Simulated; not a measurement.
# The puckered GeS bilayer (AB) between two gates, part 3 of 3

Aim: screening and gap of the neutral puckered GeS bilayer (AB) between oppositely charged gates.

Plane-wave DFT, PBE-D3(BJ), built-in PAW.

So far, gap along the path (eV): step 3 (gated layer, displacement field 0, start network) 1.45; step 4 (displacement field 0.905 V/nm) 1.45; step 5 (displacement field 1.81 V/nm) 1.44; step 6 (displacement field 2.71 V/nm) 1.43.

### Step 7. Gated layer, displacement field 3.62 V/nm

Contents of input.yaml:

```yaml
crystal:
  lattice:
    - [4.2950404585, 0.0, 0.0]
    - [0.0, 3.6931384955, 0.0]
    - [0.0, 0.0, 45.8677828348]
  atoms:
    - { symbol: Ge, position: [0.0584105037, 0.0, 0.4131440159] }
    - { symbol: S, position: [0.4382972625, 0.5, 0.4181388651] }
    - { symbol: S, position: [0.9409356392, 0.0, 0.464617854] }
    - { symbol: Ge, position: [0.5623565946, 0.5, 0.4699331109] }
    - { symbol: Ge, position: [0.0623565946, 0.5, 0.5300668891] }
    - { symbol: S, position: [0.4409356392, 0.0, 0.535382146] }
    - { symbol: S, position: [0.9382972625, 0.5, 0.5818611349] }
    - { symbol: Ge, position: [0.5584105037, 0.0, 0.5868559841] }
  periodic: [true, true, false]
  symmetry: { detect: true }
kpoints:
  mp_grid: { grid: [16, 20, 1] }
  band_path:
    path:
      - [0, 0, 0]
      - [0.5, 0, 0]
      - [0.5, 0.5, 0]
      - [0, 0, 0]
      - [0, 0.5, 0]
      - [0.5, 0.5, 0]
    npoints: 16
hamiltonian:
  xc: pbe
  dispersion: d3bj
scf:
  occupations: { method: fermi_dirac, width: 0.02585 }
  convergence: { dr2_threshold: 1.0e-10 }
output:
  forces: true
  eigenvalues: true
  dos: { projected: true, e_range: [-3, 3], de: 0.01 }
  write_potential: true
  write_density: true
  volumetric_format: npy
  elf: true
external_charges:
  - { charge: 0, barrier: 10, axis: 3, height: 30.418, sigma: 0.25 }
  - { charge: -0.031724, axis: 3, height: 31.918, sigma: 0.5 }
  - { charge: 0, barrier: 10, axis: 3, height: 15.45, sigma: 0.25 }
  - { charge: 0.031724, axis: 3, height: 13.95, sigma: 0.5 }
```

Started as:

```console
$ dft run input.yaml --threads 4 --pin off --max-ram 8192MiB --backend cpu --events-out ev --progress --plain --runs-dir out
```

Numbers of over 12 decimals in the logs are rounded to 6 here.

Log:

```text
[...]
Crystal: 8 atoms, lattice volume = 727.563 Å³
Basis set: ecut = 420 eV, 14255 PW (Γ), exchange–correlation on 60×50×640 points (8 copies of the dense FFT grid, shifted against one another)
Bands: 48, of which v1, the nominal top of the filled ones, is band 40 counted from 1 (39 counted from 0)
Symmetry: 2 space group operations
k-points: 99 of 320 (time reversal used)
[...]
--- Band table (eV; the first three rows and the last of 99) ---
  k-point 0: bands = [... 36 lower, -6.4709, -6.4053, -5.2849, -4.8561, -3.4484, -2.2230, -2.1285, -1.9583, ... 4 higher]
  k-point 1: bands = [... 36 lower, -6.5735, -6.3119, -5.2856, -4.8693, -3.4312, -2.1881, -2.0394, -1.8579, ... 4 higher]
  k-point 2: bands = [... 36 lower, -6.4738, -6.2016, -5.2947, -4.9169, -3.3786, -2.1552, -1.7604, -1.6233, ... 4 higher]
  k-point 98: bands = [... 36 lower, -6.4400, -6.3943, -6.2284, -6.2195, -1.6696, -1.5811, -1.5370, -1.3250, ... 4 higher]
[key lines of the parts left out:]
SCF converged after 16 iterations
Free energy (F): -20792.267908 eV
Fermi energy:    -4.142322 eV
```

The job ended after 56 s (4 threads of AMD EPYC 9R45, shared host; peak memory 3.1 GiB; 3.7 min of CPU time).

Running mean over a fixed 2.7 Å (it still follows the layers) of the planar mean; beyond a gate it holds the 10 eV model barrier. Table of electron's electrostatic potential energy less the Fermi level by z:

```csv
z (Å),electron's electrostatic potential energy less the Fermi level (eV)
4,12.6
5,12.6
6,12.6
7,12.6
8,12.6
9,12.6
10,12.6
11,12.6
12,12.6
13,12.7
14,12.6
15,9.70
16,6.32
17,2.94
18,-1.52
19,-3.83
20,-5.51
21,-4.55
22,-3.46
23,-2.26
24,-3.50
25,-4.67
26,-5.11
27,-3.44
28,-0.382
29,4.29
30,8.38
31,12.4
32,15.4
33,15.6
34,15.6
35,15.6
36,15.6
37,15.6
38,15.6
39,15.6
40,15.6
41,15.6
42,15.6
```

The gap, the smaller of path and mesh, is 1.401 eV.

### Step 8. Gated layer, displacement field -1.81 V/nm

input.yaml: that of step 7 with these lines changed.

```diff
@@ -43,4 +43,4 @@
   - { charge: 0, barrier: 10, axis: 3, height: 30.418, sigma: 0.25 }
-  - { charge: -0.031724, axis: 3, height: 31.918, sigma: 0.5 }
+  - { charge: 0.015862, axis: 3, height: 31.918, sigma: 0.5 }
   - { charge: 0, barrier: 10, axis: 3, height: 15.45, sigma: 0.25 }
-  - { charge: 0.031724, axis: 3, height: 13.95, sigma: 0.5 }
+  - { charge: -0.015862, axis: 3, height: 13.95, sigma: 0.5 }
```

Log:

```text
[...]
Crystal: 8 atoms, lattice volume = 727.563 Å³
Basis set: ecut = 420 eV, 14255 PW (Γ), exchange–correlation on 60×50×640 points (8 copies of the dense FFT grid, shifted against one another)
Bands: 48, of which v1, the nominal top of the filled ones, is band 40 counted from 1 (39 counted from 0)
Symmetry: 2 space group operations
k-points: 99 of 320 (time reversal used)
[...]
--- Band table (eV; the first three rows and the last of 99) ---
  k-point 0: bands = [... 36 lower, -6.4945, -6.4230, -5.2610, -4.8682, -3.4294, -2.2139, -2.0838, -1.9966, ... 4 higher]
  k-point 1: bands = [... 36 lower, -6.5707, -6.3309, -5.2614, -4.8820, -3.4123, -2.1852, -1.9880, -1.8960, ... 4 higher]
  k-point 2: bands = [... 36 lower, -6.4426, -6.2222, -5.2690, -4.9315, -3.3599, -2.1527, -1.7118, -1.6259, ... 4 higher]
  k-point 98: bands = [... 36 lower, -6.3816, -6.3453, -6.2757, -6.2577, -1.6293, -1.5629, -1.5093, -1.3811, ... 4 higher]
[key lines of the parts left out:]
SCF converged after 16 iterations
Free energy (F): -20792.301076 eV
Fermi energy:    -4.143753 eV
```

Wall time 55 s (4 threads); peak memory 3.1 GiB.

The gap, the smaller of path and mesh, is 1.439 eV.

### Step 9. The series together

This step: plane-wave DFT, PBE-D3(BJ), built-in PAW; response to a displacement field between two gates.

The potential behind each gate is read from every run and counted from the uncharged case.

This step gave:

| Item | Value |
| --- | --- |
| electrostatic distance between the gates | 8.268 Å |
| geometric distance between the gates | 17.97 Å |

Electron's potential behind the upper gate less behind the lower, less the value without field. The step of the electron's potential energy between the gates by displacement field D/eps0:

```csv
displacement field D/eps0 (V/nm),step of the electron's potential energy between the gates (eV)
-1.81,-1.50
0.00,0
0.90,0.748
1.81,1.50
2.71,2.24
3.62,2.99
```

The smaller of the gaps on the path and on the k-mesh, counted as 0 under 0.03 eV. Gap against displacement field D/eps0:

```csv
displacement field D/eps0 (V/nm),gap (eV)
-1.81,1.44
0.00,1.45
0.90,1.45
1.81,1.44
2.71,1.43
3.62,1.40
```

By hand: 3.62 V/nm over the 17.97 Å between the sheets would give 6.50 V in vacuum; the run has 2.99 V, as over 8.27 Å.

### Step 10. The same run with other settings: basis.ecutwfc = "44.1 Ry" and basis.ecutrho_ratio = 9

This step: plane-wave DFT, PBE-D3(BJ), built-in PAW.

A run with a changed input: it repeats the earlier run at 0.905 V/nm with basis.ecutwfc to 44.1 Ry and basis.ecutrho_ratio to 9.

input.yaml: that of step 8 with these lines changed.

```diff
@@ -36,3 +36,2 @@
   eigenvalues: true
-  dos: { projected: true, e_range: [-3, 3], de: 0.01 }
   write_potential: true
@@ -40,7 +39,9 @@
   volumetric_format: npy
-  elf: true
 external_charges:
   - { charge: 0, barrier: 10, axis: 3, height: 30.418, sigma: 0.25 }
-  - { charge: 0.015862, axis: 3, height: 31.918, sigma: 0.5 }
+  - { charge: -0.007931, axis: 3, height: 31.918, sigma: 0.5 }
   - { charge: 0, barrier: 10, axis: 3, height: 15.45, sigma: 0.25 }
-  - { charge: -0.015862, axis: 3, height: 13.95, sigma: 0.5 }
+  - { charge: 0.007931, axis: 3, height: 13.95, sigma: 0.5 }
+basis:
+  ecutwfc: "44.1 Ry"
+  ecutrho_ratio: 9
```

Log:

```text
[...]
Crystal: 8 atoms, lattice volume = 727.563 Å³
Basis set: ecut = 600.011067 eV, 24349 PW (Γ), exchange–correlation on 108×90×1152 points (8 copies of the dense FFT grid, shifted against one another)
Bands: 48, of which v1, the nominal top of the filled ones, is band 40 counted from 1 (39 counted from 0)
Symmetry: 2 space group operations
k-points: 99 of 320 (time reversal used)
[...]
SCF iter   1: F=—  HF=-20793.238954 eV  |F-HF|=—  |Δ(HF+E_count)|=         —  Δρ=1.74e-2  dr2=3.54e0  ethr=3.10e-3  ⟨swp⟩=12.2  Hψ=26990  notcnv=0
[...]
SCF iter  17: F=-20792.315861 eV  HF=-20792.315861 eV  |F-HF|=2.33e-10  |Δ(HF+E_count)|=  5.09e-11  Δρ=3.80e-8  dr2=2.15e-11  ethr=1.00e-12  ⟨swp⟩=22.3  Hψ=38252  notcnv=0
[...]
SCF 1 converged in 17 iterations: F = -20792.315861 eV  dr2 = 2.15e-11
[...]
SCF converged after 17 iterations
Free energy (F): -20792.315861 eV
[...]
Internal energy: -20792.315861 eV  (E = F + TS)
E sigma→0 (E₀):  -20792.315861 eV
Fermi energy:    -4.144451 eV
[...]
--- Forces (eV/Å), atoms and charges each counted from 1 ---
  atom   1  Ge    -0.00236394     0.00000000     0.02842880
  atom   2  S     -0.00214934     0.00000000    -0.01937104
  atom   3  S      0.00986800     0.00000000    -0.02115331
  atom   4  Ge    -0.00279029     0.00000000     0.02210792
  atom   5  Ge    -0.00439891     0.00000000     0.02257596
  atom   6  S     -0.00278728     0.00000000    -0.02226285
  atom   7  S      0.01165869     0.00000000    -0.02121886
  atom   8  Ge    -0.00703673     0.00000000     0.01203689
  external charge   1     0.00000000     0.00000000     0.00933311
  external charge   2     0.00000000     0.00000000    -0.00035897
  external charge   3     0.00000000     0.00000000    -0.01047663
  external charge   4     0.00000000     0.00000000     0.00035855
  max |Σ_I F_I| component, the external charges' with the atoms': 4.50e-7 eV/Å
--- Band table (eV; the first three rows and the last of 99) ---
  k-point 0: bands = [... 36 lower, -6.5018, -6.4282, -5.2548, -4.8716, -3.4245, -2.2122, -2.0613, -2.0174, ... 4 higher]
  k-point 1: bands = [... 36 lower, -6.5635, -6.3366, -5.2550, -4.8855, -3.4075, -2.1846, -1.9642, -1.9168, ... 4 higher]
  k-point 2: bands = [... 36 lower, -6.4338, -6.2284, -5.2622, -4.9355, -3.3551, -2.1521, -1.6931, -1.6356, ... 4 higher]
  k-point 98: bands = [... 36 lower, -6.3538, -6.3221, -6.3008, -6.2783, -1.6110, -1.5778, -1.4754, -1.4112, ... 4 higher]
```

Run time: 1.7 min. Hardware: 4 threads; peak memory 5.1 GiB.

This step gave:

```yaml
gap_on_the_k_mesh: 1.447 eV
gap_along_the_path: 1.447 eV
smallest_direct_gap_along_the_path: 1.447 eV
gap_the_smaller_of_path_and_mesh: 1.447 eV
potential_beyond_the_upper_barrier_and_gate_less_the_barrier_from_the_fermi_level: 4.519 eV
```

The electronic bands at the labelled points (eV, zero at the Fermi level of the run, which the smearing sets inside the gap):

```csv
point,band 37,band 38,band 39,band 40,band 41,band 42,band 43,band 44
Γ,-2.36,-2.28,-1.11,-0.73,0.72,1.93,2.08,2.13
halfway,-1.81,-1.47,-1.22,-1.13,1.26,1.32,1.90,2.15
X,-1.31,-1.29,-1.07,-1.04,1.28,1.29,1.62,1.65
halfway,-2.12,-2.11,-1.57,-1.55,2.03,2.05,2.94,2.96
S,-2.21,-2.18,-2.16,-2.13,2.53,2.57,2.67,2.73
halfway,-2.12,-1.89,-1.39,-1.16,1.30,1.62,2.20,2.23
Γ,-2.36,-2.28,-1.11,-0.73,0.72,1.93,2.08,2.13
halfway,-1.87,-1.75,-1.30,-1.25,1.16,1.34,1.52,2.26
Y,-2.06,-1.81,-1.75,-1.61,1.07,1.09,1.20,1.25
halfway,-2.21,-2.20,-1.87,-1.85,1.63,1.79,2.26,2.30
S,-2.21,-2.18,-2.16,-2.13,2.53,2.57,2.67,2.73
```

```csv
quantity,this run,earlier run,difference
gap along the path (eV),1.447,1.447,7.0e-5
smallest direct gap along the path (eV),1.447,1.447,7.0e-5
gap on the k-mesh (eV),1.447,1.447,7.0e-5
"potential beyond the upper barrier and gate, less the barrier, from the Fermi level (eV)",4.519,4.519,0
```

Nothing in the table moves by 0.01 in its unit.

### Step 11. Varying the input

This step: plane-wave DFT, PBE-D3(BJ), built-in PAW, but for the change named below.

Another changed input: it repeats the earlier run at 0.905 V/nm with scf.occupations.method from fermi_dirac to methfessel_paxton, scf.occupations.width from 0.02585 to 0.3 and hamiltonian.dispersion from d3bj to d3bjatm.

input.yaml: that of step 10 with these lines changed.

```diff
@@ -29,5 +29,5 @@
   xc: pbe
-  dispersion: d3bj
+  dispersion: d3bjatm
 scf:
-  occupations: { method: fermi_dirac, width: 0.02585 }
+  occupations: { method: methfessel_paxton, width: 0.3 }
   convergence: { dr2_threshold: 1.0e-10 }
@@ -44,4 +44 @@
   - { charge: 0.007931, axis: 3, height: 13.95, sigma: 0.5 }
-basis:
-  ecutwfc: "44.1 Ry"
-  ecutrho_ratio: 9
```

Log:

```text
[...]
Crystal: 8 atoms, lattice volume = 727.563 Å³
Basis set: ecut = 420 eV, 14255 PW (Γ), exchange–correlation on 60×50×640 points (8 copies of the dense FFT grid, shifted against one another)
Bands: 48, of which v1, the nominal top of the filled ones, is band 40 counted from 1 (39 counted from 0)
Symmetry: 2 space group operations
k-points: 99 of 320 (time reversal used)
[...]
SCF iter   1: F=—  HF=-20793.162371 eV  |F-HF|=—  |Δ(HF+E_count)|=         —  Δρ=1.74e-2  dr2=3.54e0  ethr=3.10e-3  ⟨swp⟩=9.9  Hψ=24876  notcnv=0
[...]
SCF iter  17: F=-20792.240941 eV  HF=-20792.240941 eV  |F-HF|=2.04e-10  |Δ(HF+E_count)|=  7.82e-10  S|Δr|=    0.00e0  Δρ=4.95e-8  dr2=8.58e-12  ethr=1.00e-12  ⟨swp⟩=21.5  Hψ=37738  notcnv=0
[...]
SCF 1 converged in 17 iterations: F = -20792.240941 eV  dr2 = 8.58e-12
[...]
SCF converged after 17 iterations
Stability not checked: this state was not tested for a lower state beside it, because cold or Methfessel-Paxton smearing, or corrected tetrahedra, fill the levels in a way that the test cannot read (fill_not_monotonic; see scf.lower_state_search)
Free energy (F): -20792.240941 eV
[...]
Internal energy: -20792.241137 eV  (E = F + TS)
E sigma→0 (E₀):  -20792.240990 eV
Entropy (-TS):   0.000196 eV (0.024 meV/atom)
Fermi energy:    -4.135617 eV
Step filling:    the computed levels leave a gap of 1.4469 eV = 4.8 smearing widths at the electron count; against every level under it full and every level over it empty, smearing changes F+E_penalty+E_count by +0.013 meV and its σ→0 estimate by -0.036 meV
[...]
--- Forces (eV/Å), atoms and charges each counted from 1 ---
  atom   1  Ge    -0.00143887     0.00000000     0.02672403
  atom   2  S     -0.00256057     0.00000000    -0.02103236
  atom   3  S      0.00760802     0.00000000    -0.02301942
  atom   4  Ge    -0.00103715     0.00000000     0.01811513
  atom   5  Ge    -0.00265570     0.00000000     0.02663936
  atom   6  S     -0.00506215     0.00000000    -0.02044532
  atom   7  S      0.01126787     0.00000000    -0.01961274
  atom   8  Ge    -0.00611965     0.00000000     0.01377456
  external charge   1     0.00000000     0.00000000     0.00933092
  external charge   2     0.00000000     0.00000000    -0.00035898
  external charge   3     0.00000000     0.00000000    -0.01047384
  external charge   4     0.00000000     0.00000000     0.00035853
  max |Σ_I F_I| component, the external charges' with the atoms': 1.80e-6 eV/Å
--- Band table (eV; the first three rows and the last of 99) ---
  k-point 0: bands = [... 36 lower, -6.5017, -6.4281, -5.2548, -4.8715, -3.4246, -2.2121, -2.0612, -2.0172, ... 4 higher]
  k-point 1: bands = [... 36 lower, -6.5634, -6.3365, -5.2550, -4.8854, -3.4075, -2.1845, -1.9640, -1.9165, ... 4 higher]
  k-point 2: bands = [... 36 lower, -6.4337, -6.2283, -5.2621, -4.9355, -3.3552, -2.1521, -1.6930, -1.6353, ... 4 higher]
  k-point 98: bands = [... 36 lower, -6.3538, -6.3220, -6.3007, -6.2782, -1.6109, -1.5777, -1.4753, -1.4111, ... 4 higher]
```

Wall time 52 s (4 threads); peak memory 2.6 GiB.

```csv
quantity,this run,earlier run,difference
gap along the path (eV),1.447,1.447,-2.8e-5
smallest direct gap along the path (eV),1.447,1.447,-2.8e-5
"potential beyond the upper barrier and gate, less the barrier, from the Fermi level (eV)",4.510,4.519,-0.0088
```

Nothing in the table moves by 0.01 in its unit.

The change did no harm here.

### Step 12. Outcome

| Property | Result |
| --- | --- |
| gap with uncharged gates | 1.45 eV |
| electrostatic distance between the gates | 8.27 Å |
| geometric distance between the gates | 18.0 Å |
| gap at 3.62 V/nm | 1.40 eV |

The gap goes from 1.45 to 1.40 eV at 3.6 V/nm. The layers screen the field: the voltage is that of a vacuum gap 9.7 Å narrower than the real distance. The gates are charged sheets behind model barriers, not atoms. Gaps are the smaller of those on the path and on the mesh; band edges between these points would make them smaller still. Spin-orbit coupling is left out.

[Logs are printed without paths, hosts, clocks, repeated set-up lines and the standing remarks that a program may print on its own settings, such as how far it seeks lower states.]

[Hosts, paths, dates, database ids (printed as entryN), source tags and the programs' standing remarks are cut or masked in the printed files.]

[Maps of the electrostatic potential energy from the program leave out the sawtooth potential of an applied field or a dipole correction, so their vacuum need not be flat; planar profiles and work functions include it.]
